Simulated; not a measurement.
# CdSe/CdS: band offsets and transmission through a thin layer, part 2 of 5

Wanted: offsets, T(E) and decay with thickness for CdSe/CdS. The lead is CdSe zinc blende(001) and the layer set into it CdS zinc blende(001), on a common net of side 4.384 Å (+0.0 % and +4.4 % against typed lattice constants near PBE's). Layer spacings come from each crystal relaxed along the normal on that net, and the joins take bond lengths estimated from both crystals. The first steps treat the bulk crystals alone. A measured valence offset exists (0.42 eV, CdSe higher) and is compared at the end.

PBE DFT, plane waves, PAW files (the session's first sound run).

So far. Step 3 (The bulk crystal and its band edges, strain 0.0438 …): The searched edges give 0.800 eV, as on the mesh.

### Step 4. Relaxing along the normal, strain 0, crystal CdSe zinc blende(001)

System of this step: CdSe. The structure is cubic, space group F-43m (No. 216). The conventional cell has a = 6.200 Å, b = 6.200 Å, c = 6.200 Å, α = 90.00°, β = 90.00°, γ = 90.00°. Cd has 4 Se at 2.68 Å nearest. Nearest to Se lie 4 Cd at 2.68 Å. Farther neighbours and most contacts between anions are not listed.

The crystal is held to the common net and relaxed along the normal.

input.yaml reads:

```yaml
crystal:
  lattice:
    - [4.384, 0.0, 0.0]
    - [0.0, 4.384, 0.0]
    - [0.0, 0.0, 6.2000614198]
  atoms:
    - { symbol: Cd, position: [0.0, 0.0, 0.0] }
    - { symbol: Se, position: [0.5, 0.0, 0.25] }
    - { symbol: Cd, position: [0.5, 0.5, 0.5] }
    - { symbol: Se, position: [0.0, 0.5, 0.75] }
kpoints:
  mp_grid: { grid: [6, 6, 4] }
scf:
  occupations: { method: fixed }
  max_iter: 120
hamiltonian:
  xc: pbe
output: {}
relax:
  f_tol: 0.01
  max_steps: 40
  cell: { fix: [a, b, angles] }
```

Command:

```
$ dft run input.yaml --threads 4 --pin off --max-ram 10240MiB --backend cpu --events-out ev --progress --plain --runs-dir out
```

Numbers of over 12 decimals in the logs are rounded to 6 here.

Output:

```text
[...]
Crystal: 4 atoms, lattice volume = 119.162 Å³
Basis set: ecut = 420 eV, 2373 PW (Γ), exchange–correlation on 60×60×90 points (8 copies of the dense FFT grid, shifted against one another)
Bands: 44, of which v1, the nominal top of the filled ones, is band 36 counted from 1 (35 counted from 0)
Symmetry: 16 space group operations
[...]
k-points: 30 of 144 (time reversal used)
[...]
SCF iter   1: F=—  HF=-27449.588981 eV  |F-HF|=—  |Δ(HF+E_count)|=         —  Δρ=1.06e-3  dr2=2.86e-3  ethr=1.77e-3  ⟨swp⟩=4.8  Hψ=4016  notcnv=0  defer=167
[...]
SCF iter   7: F=-27449.589730 eV  HF=-27449.589730 eV  |F-HF|=5.60e-9  |Δ(HF+E_count)|=   2.52e-7  Δρ=3.38e-6  dr2=1.01e-8  ethr=1.39e-10  ⟨swp⟩=4.0  Hψ=3785  notcnv=0
SCF 1 converged in 7 iterations: F = -27449.589730 eV  dr2 = 1.01e-8
[...]
relax step   1: F+E_penalty+E_count = -27449.58972969 eV  Δ(F+E_penalty+E_count) = +0.000e0 eV  max|allowed force component| = 1.214e-17 eV/Å  Δτ_max = 0.0000 Å  P = -0.086 GPa  Ω = 119.162 Å³  fix = [a, b, alpha, beta, gamma]  reactions: a -0.079, b -0.079 GPa  (7 SCF iters, dr2 threshold 1.00e-7 eV, accepted)
Crystal: 4 atoms, lattice volume = 118.955 Å³
[...]
SCF iter   5: F=-27449.589837 eV  HF=-27449.589837 eV  |F-HF|=6.34e-9  |Δ(HF+E_count)|=   3.39e-8  Δρ=1.63e-6  dr2=2.91e-9  ethr=3.41e-11  ⟨swp⟩=4.0  Hψ=4006  notcnv=0
SCF 2 converged in 5 iterations: F = -27449.589837 eV  dr2 = 2.91e-9
relax step   2: F+E_penalty+E_count = -27449.58983739 eV  Δ(F+E_penalty+E_count) = -1.077e-4 eV  max|allowed force component| = 5.334e-17 eV/Å  Δτ_max = 0.0000 Å  P = -0.009 GPa  Ω = 118.955 Å³  energy of the carried Pulay correction = +4.283e-5 eV  fix = [a, b, alpha, beta, gamma]  reactions: a -0.012, b -0.012 GPa  (5 SCF iters, dr2 threshold 2.45e-8 eV, accepted)
[...]
SCF iter   1: F=—  HF=-27449.589889 eV  |F-HF|=—  |Δ(HF+E_count)|=         —  Δρ=3.70e-6  dr2=4.59e-9  ethr=7.06e-8  ⟨swp⟩=3.0  Hψ=7175  notcnv=0  defer=180
eigensolver tolerance schedule: the retry pair's looser diagonalisation over-reported the residual by 11064.03 of it (diagonalisation noise at 0.34 of the residual, at the tolerance the schedule requests for it); recorded, not acted on — ethr = c·dr2/N_el stays at c = 1.0e-1
[...]
SCF iter   2: F=—  HF=-27449.589801 eV  |F-HF|=—  |Δ(HF+E_count)|=   8.81e-5  Δρ=2.03e-6  dr2=2.21e-9  ethr=6.38e-12  ⟨swp⟩=2.9  Hψ=2469  notcnv=0  defer=161
[...]
SCF iter   5: F=-27449.589801 eV  HF=-27449.589801 eV  |F-HF|=1.82e-11  |Δ(HF+E_count)|=  1.82e-10  Δρ=6.42e-8  dr2=6.80e-12  ethr=1.00e-12  ⟨swp⟩=4.0  Hψ=4130  notcnv=0
SCF 3 converged in 5 iterations: F = -27449.589801 eV  dr2 = 6.80e-12
relax step   3: F+E_penalty+E_count = -27449.58980129 eV  Δ(F+E_penalty+E_count) = +3.610e-5 eV  max|allowed force component| = 5.334e-17 eV/Å  Δτ_max = 0.0000 Å  P = -0.008 GPa  Ω = 118.955 Å³  fix = [a, b, alpha, beta, gamma]  reactions: a -0.012, b -0.012 GPa  stress off target by 1.22e-3 GPa on what of the cell is left free  SCF on the basis re-selected at this cell (its energy is not comparable with the rows above)  (5 SCF iters)
[...]
SCF converged after 5 iterations
Free energy (F): -27449.589801 eV
[...]
Internal energy: -27449.589801 eV  (E = F + TS)
E sigma→0 (E₀):  -27449.589801 eV
Fermi energy:    6.702133 eV
[...]
--- Stress (GPa, compression-positive) ---
       -0.012012       0.000000      -0.000000
        0.000000      -0.012012      -0.000000
       -0.000000       0.000000      -0.001219
  P = ⅓ Tr σ = -0.0084 GPa (-0.084 kbar)
--- Relaxed structure (2 steps of the walk, 2 accepted, 1 SCFs on fresh bases) ---
[...]
cell:  # Å, volume = 118.9549 Å³
    - [4.384, 0.0, 0]
    - [0.0, 4.384, 0.0]
    - [0, 0.0, 6.189293]
  atoms:
    - { symbol: Cd, position: [0, 0, 0] }
    - { symbol: Se, position: [0.5, 0, 0.25] }
    - { symbol: Cd, position: [0.5, 0.5, 0.5] }
    - { symbol: Se, position: [0, 0.5, 0.750000] }
```

Wall time 7.8 s (4 threads of Arm Neoverse V1, shared host); peak memory 0.46 GiB; 30 s of CPU time.

Relaxation path:

```
step  energy less that of the first step (eV)  largest force component (eV/Å)  pressure (GPa)  volume (Å³)
   1                                   0.0000                          0.0000           -0.09       119.16
   2                                  -0.0001                          0.0000           -0.01       118.95
  3*                                  -0.0001                          0.0000           -0.01       118.95
```

Relaxation steps marked * repeat the geometry before them on a plane-wave basis chosen anew for their cell, so energy and pressure can jump there.

Forces are held to the 16 operations that the run works with; a distortion that breaks them can't arise in this run.

```
     cell as run  before  after  change
           a (Å)   4.384  4.384  +0.0 %
           b (Å)   4.384  4.384  +0.0 %
           c (Å)   6.200  6.189  -0.2 %
volume (Å³/atom)   29.79  29.74  -0.2 %
```

Final coordinates:

```cif
data_structure
_symmetry_space_group_name_H-M 'P 1'
_symmetry_Int_Tables_number 1
_cell_length_a 4.3840
_cell_length_b 4.3840
_cell_length_c 6.1893
_cell_angle_alpha 90.000
_cell_angle_beta 90.000
_cell_angle_gamma 90.000
_cell_volume 118.95
loop_
_atom_site_label
_atom_site_type_symbol
_atom_site_fract_x
_atom_site_fract_y
_atom_site_fract_z
_atom_site_occupancy
Cd1 Cd 0.00000 0.00000 0.00000 1
Se2 Se 0.50000 0.00000 0.25000 1
Cd3 Cd 0.50000 0.50000 0.50000 1
Se4 Se 0.00000 0.50000 0.75000 1
```

Numbers from this step:

```
free energy  : -27449.5898 eV
Fermi energy : 6.702 eV
pressure     : -0.008414 GPa
```

### Step 5. Band edges, strain 0, crystal CdSe zinc blende(001)

The band edges of the next crystal.

input.yaml, as its differences from that of step 4:

```diff
@@ -4,3 +4,3 @@
     - [0.0, 4.384, 0.0]
-    - [0.0, 0.0, 6.2000614198]
+    - [0.0, 0.0, 6.1892934793]
   atoms:
@@ -12,2 +12,3 @@
   mp_grid: { grid: [6, 6, 4] }
+  band_path: { path: [VBM, CBM], npoints: 24 }
 scf:
@@ -17,6 +18,7 @@
   xc: pbe
-output: {}
-relax:
-  f_tol: 0.01
-  max_steps: 40
-  cell: { fix: [a, b, angles] }
+output:
+  eigenvalues: true
+checkpoint:
+  write: CdSe.run
+  compress: false
+  write_wavefunctions: false
```

Output:

```text
[...]
Crystal: 4 atoms, lattice volume = 118.955 Å³
Basis set: ecut = 420 eV, 2373 PW (Γ)
Bands: 44, of which v1, the nominal top of the filled ones, is band 36 counted from 1 (35 counted from 0)
Symmetry: 16 space group operations
[...]
k-points: 30 of 144 (time reversal used)
[...]
SCF iter   1: F=—  HF=-27449.589008 eV  |F-HF|=—  |Δ(HF+E_count)|=         —  Δρ=1.05e-3  dr2=2.83e-3  ethr=1.77e-3  ⟨swp⟩=4.9  Hψ=4020  notcnv=0  defer=167
[...]
SCF iter   7: F=-27449.589824 eV  HF=-27449.589824 eV  |F-HF|=6.55e-9  |Δ(HF+E_count)|=   2.50e-7  Δρ=3.53e-6  dr2=1.12e-8  ethr=1.39e-10  ⟨swp⟩=8.2  Hψ=4746  notcnv=0
SCF 1 converged in 7 iterations: F = -27449.589824 eV  dr2 = 1.12e-8
[...]
SCF converged after 7 iterations
Free energy (F): -27449.589824 eV
[...]
Internal energy: -27449.589824 eV  (E = F + TS)
E sigma→0 (E₀):  -27449.589824 eV
Fermi energy:    6.702177 eV
[...]
--- Band table (eV; the first three rows and the last of 30) ---
  k-point 0: bands = [... 32 lower, 5.0269, 6.6974, 6.6974, 6.7022, 7.1927, 9.9409, 10.3917, 12.6336, ... 4 higher]
  k-point 1: bands = [... 32 lower, 5.2326, 5.4839, 6.3958, 6.3958, 8.5267, 10.1426, 10.4445, 11.9496, ... 4 higher]
  k-point 2: bands = [... 32 lower, 5.7698, 5.7698, 5.7698, 5.7698, 9.8515, 9.8515, 10.9469, 10.9469, ... 4 higher]
  k-point 29: bands = [... 32 lower, 4.6715, 4.6715, 4.7203, 4.7203, 11.4966, 11.4966, 11.9220, 11.9220, ... 4 higher]
```

The job ended after 16 s (4 threads; peak memory 0.45 GiB).

Numbers from this step:

```yaml
gap_on_the_k_mesh: 0.4905 eV
gap_on_path: 0.4905 eV, by band count; negative where bands overlap
```

Levels at VBM (eV): -7.76, -7.76, -7.76, -7.59, -7.54, -7.54, -7.44, -7.44, -7.39, -7.13, -3.83, -1.68, -1.68, 0.00, 0.00, 0.00, 0.49, 3.24, 3.69, 5.93, 5.93, 5.93.

The searched edges give 0.490 eV, as on the mesh.

### Step 6. Transmission through the layer, stack CdSe 12 / CdS 2, barrier thickness 2.71 Å

This step: PBE DFT, plane waves, PAW files; ballistic transmission by layer matching, the first crystal as both leads.

System of this step: CdSe (12) / CdS (2). The cell holds 14 atoms: 7 Cd, 6 Se and 1 S. Cell: a = 4.384 Å, b = 4.384 Å, c = 21.546 Å, α = 84.2°, β = 84.2°, γ = 90.0°. Regions: 0: CdSe, 12 atoms (6 Cd and 6 Se); 1: CdS, 2 atoms (1 Cd and 1 S). The structure's axis is c.

The layer is set into the first crystal, whose middle serves as both leads. T(E) is solved over a window about the lead's gap, at the wavevectors (0, 0).

input.yaml reads:

```yaml
crystal:
  lattice:
    - [4.384, 0.0, 0.0]
    - [0.0, 4.384, 0.0]
    - [2.192, 2.192, 21.3222197147]
  atoms:
    - { symbol: Cd, position: [0.0, 0.0, 0.0] }
    - { symbol: Se, position: [0.4637157062, -0.0362842938, 0.0725685876] }
    - { symbol: Cd, position: [0.4274314124, 0.4274314124, 0.1451371753] }
    - { symbol: Se, position: [-0.1088528814, 0.3911471186, 0.2177057629] }
    - { symbol: Cd, position: [-0.1451371753, -0.1451371753, 0.2902743505] }
    - { symbol: Se, position: [0.3185785309, -0.1814214691, 0.3628429381] }
    - { symbol: Cd, position: [0.2822942371, 0.2822942371, 0.4354115258] }
    - { symbol: Se, position: [-0.2539900567, 0.2460099433, 0.5079801134] }
    - { symbol: Cd, position: [-0.2902743505, -0.2902743505, 0.580548701] }
    - { symbol: Se, position: [0.1734413557, -0.3265586443, 0.6531172887] }
    - { symbol: Cd, position: [0.1371570619, 0.1371570619, 0.7256858763] }
    - { symbol: Se, position: [-0.399127232, 0.100872768, 0.7982544639] }
    - { symbol: Cd, position: [-0.436559178, -0.436559178, 0.8731183559] }
    - { symbol: S, position: [0.0310836724, -0.4689163276, 0.9378326552] }
kpoints:
  mp_grid: { grid: [6, 6, 1] }
scf:
  occupations: { method: fermi_dirac, width: 0.02585 }
  max_iter: 120
hamiltonian:
  xc: pbe
output:
  eigenvalues: true
  transmission:
    leads: [[5, 7]]
    kpoints: [[0.0, 0.0]]
    e_range: [-1.75, 2.25]
    de: 0.05
  write_potential: true
  write_density: true
  volumetric_format: npy
```

Output:

```text
Warning: crystal.symmetry: narrowed to the stabiliser of the k-point mesh — unitary ops 4 → 1; excluded 3 operations that carry a point of the 6×6×1 mesh (shift [0, 0, 0]) off the mesh (the run samples exactly the mesh kpoints.mp_grid names, as under crystal.symmetry.detect: false, and its converged state has the mesh's symmetry, not the crystal's; ε∞, the Born charges and the force constants of a linear response (`dielectric:` by the response, `phonons.method: dfpt`) are averaged over those of the crystal's operations that the state keeps within a tolerance, where `mesh_tensors`, `unaveraged_element` or `gamma_mean_max_change_ev_ang2` stands beside them; [rest of the remark cut]
[...]
Crystal: 14 atoms, lattice volume = 409.801 Å³
Basis set: ecut = 420 eV, 8063 PW (Γ)
Bands: 146, of which v1, the nominal top of the filled ones, is band 121 counted from 1 (120 counted from 0)
Symmetry: 1 space group operations
k-points: 20 of 36 (time reversal used)
[...]
SCF iter   1: F=—  HF=-91506.539695 eV  |F-HF|=—  |Δ(HF+E_count)|=         —  Δρ=1.02e-3  dr2=9.94e-3  ethr=1.77e-3  ⟨swp⟩=6.0  Hψ=10186  notcnv=0  defer=13
[...]
SCF iter   7: F=-91506.542503 eV  HF=-91506.542503 eV  |F-HF|=4.19e-8  |Δ(HF+E_count)|=   8.01e-7  Δρ=3.94e-6  dr2=8.43e-8  ethr=4.13e-11  ⟨swp⟩=8.3  Hψ=11721  notcnv=0
SCF 1 converged in 7 iterations: F = -91506.542503 eV  dr2 = 8.43e-8
[...]
transmission: 4 of 27 steps passed
transmission: 12 of 27 steps passed
transmission: 20 of 27 steps passed
transmission: 27 of 27 steps passed
SCF converged after 7 iterations
Free energy (F): -91506.542503 eV
[...]
Internal energy: -91506.542501 eV  (E = F + TS)
E sigma→0 (E₀):  -91506.542502 eV
Entropy (-TS):   -0.000002 eV (-0.000 meV/atom)
Fermi energy:    6.908723 eV
[...]
--- Band table (eV; the first three rows and the last of 20) ---
  k-point 0: bands = [... 117 lower, 6.2960, 6.6214, 6.6230, 6.6341, 7.1603, 8.6874, 8.7048, 9.9221, ... 21 higher]
  k-point 1: bands = [... 117 lower, 6.2928, 6.3457, 6.3865, 6.5516, 8.2731, 8.7326, 8.9304, 9.9225, ... 21 higher]
  k-point 2: bands = [... 117 lower, 6.0803, 6.1247, 6.2135, 6.3302, 8.9627, 9.0815, 9.3496, 9.4195, ... 21 higher]
  k-point 19: bands = [... 117 lower, 4.9277, 4.9279, 4.9922, 5.0048, 9.8698, 10.1534, 10.1999, 10.4156, ... 21 higher]
--- Transmission ---
  basis      : 177 plane waves across, 27 finite elements along
  points     : 1, as listed
  energies   : 81 from -1.750000 to 2.250000 eV about the Fermi level, 0.050000 eV apart; the leads are filled to 0.000000 eV, and channels, transmission and decay are at 0.000000 eV
  crystal 0  : Cd1Se1, at the sites [5, 7], period 3.0946 Å, over 18.57 Å; its Hamiltonian steps by up to 6.1 meV
    offset         : up to 0.0000 Å between an atom of the period and one for which it stands
    channels       : 0.000000e0 a spin
    conductance    : none, the energies end too early or step too widely for 300 K: set another output.transmission.e_range or a lower de, or, where they end at an eighth of basis.ecutwfc, a higher one
    slowest decay  : 0.0408 /Å at (0.0000, 0.0000)
  junction   : crystal 0 to crystal 0, 9.21 to 27.44 Å
    transmission   : 0.000000e0 a spin
[...]
```

Run time: 49 s. Hardware: 4 threads; peak memory 1.8 GiB.

This step gave:

```
free energy                                     : -91506.5425 eV
Fermi energy                                    : 6.909 eV
potential step in the lower lead                : 6.1 meV
slowest decay in the lead, at its filling level : 0.0408 Å⁻¹
```

One spin. Table of transmission, mean over the listed wavevectors by energy, zero at the Fermi level:

energy (eV), transmission, mean over the listed wavevectors and a bar:
```
    -1.75       1.68 #####################
    -1.60       1.95 #########################
    -1.45       2.11 ###########################
    -1.35       2.19 ############################
    -1.20       2.27 #############################
    -1.05       2.33 #############################
    -0.90       2.36 ##############################
    -0.80       2.37 ##############################
    -0.75       2.37 ##############################
    -0.65       2.36 ##############################
    -0.50       2.30 #############################
    -0.35       2.03 ##########################
    -0.25       0.86 ###########
    -0.10       0.00 
     0.00       0.00 
     0.05       0.00 
     0.20       0.00 
     0.30       1.00 #############
     0.45       1.00 #############
     0.60       1.00 #############
     0.75       1.00 #############
     0.85       1.00 #############
     1.00       1.00 #############
     1.15       1.00 #############
     1.30       1.00 #############
     1.40       1.00 #############
     1.55       1.00 #############
     1.70       1.00 #############
     1.85       1.00 #############
     1.95       1.00 #############
     2.10       1.00 #############
     2.25       1.00 #############
```

Lower lead, k parallel (0, 0); values up to 1.5 1/Å, a degenerate pair printed once or twice; energies at which all values exceed this have no row. Im kz of the slowest decaying states against energy, zero at the Fermi level:

```
energy (eV)  decay 1 (Å⁻¹)  decay 2 (Å⁻¹)  decay 3 (Å⁻¹)  decay 4 (Å⁻¹)
     -1.600           1.13            1.4           1.40              -
     -1.400           1.12           1.39           1.39              -
     -1.200           1.10           1.38           1.38           1.50
     -1.000           1.07           1.37           1.37           1.49
     -0.800           1.05           1.35           1.35           1.50
     -0.600           1.02           1.34           1.34              -
     -0.400          0.990           1.33           1.33              -
     -0.200         0.0232         0.0951         0.0952          0.961
      0.000         0.0408          0.209          0.209          0.898
      0.200         0.0240          0.272          0.272          0.852
      0.400          0.317          0.317          0.813          0.924
      0.600          0.351          0.351          0.776          0.897
      0.800          0.379          0.379          0.740          0.869
      1.000          0.401          0.401          0.704          0.838
      1.200          0.418          0.418          0.668          0.807
      1.400          0.432          0.432          0.630          0.773
      1.600          0.443          0.444          0.591          0.739
      1.800          0.452          0.452          0.549          0.703
      2.000          0.458          0.458          0.503          0.665
      2.200          0.452          0.462          0.462          0.626
```

Lower lead, k parallel (0, 0). Table of Re kz of states that move upwards by energy, zero at the Fermi level:

```
energy (eV)  channel 1 (Å⁻¹)  channel 2 (Å⁻¹)  channel 3 (Å⁻¹)
     -1.600           -0.696           -0.696           -0.280
     -1.400           -0.601           -0.601           -0.242
     -1.200           -0.517           -0.517           -0.205
     -1.000           -0.439           -0.439           -0.167
     -0.800           -0.360           -0.360           -0.131
     -0.600           -0.277           -0.277          -0.0933
     -0.400           -0.175           -0.175          -0.0537
     -0.200                -                -                -
      0.000                -                -                -
      0.200                -                -                -
      0.400           0.0516                -                -
      0.600           0.0894                -                -
      0.800            0.124                -                -
      1.000            0.158                -                -
      1.200            0.191                -                -
      1.400            0.224                -                -
      1.600            0.257                -                -
      1.800            0.290                -                -
      2.000            0.325                -                -
      2.200            0.360                -                -
```

At the listed wavevectors the lead's channels close after -0.25 eV and open again at +0.25 eV (grid energies). At +0.45 eV, 0.2 eV over the upper of these grid energies, the mean transmission is 1.00, and at -0.45 eV it is 2.3. In the worse lead the potential repeats within 6.1 meV, which the program lets pass.

(Part 2 of 5 ends here.)

[Logs are printed without paths, hosts, clocks, repeated set-up lines and the standing remarks that a program may print on its own settings, such as how far it seeks lower states.]

[Hosts, paths, dates, database ids (printed as entryN), source tags and the programs' standing remarks are cut or masked in the printed files.]
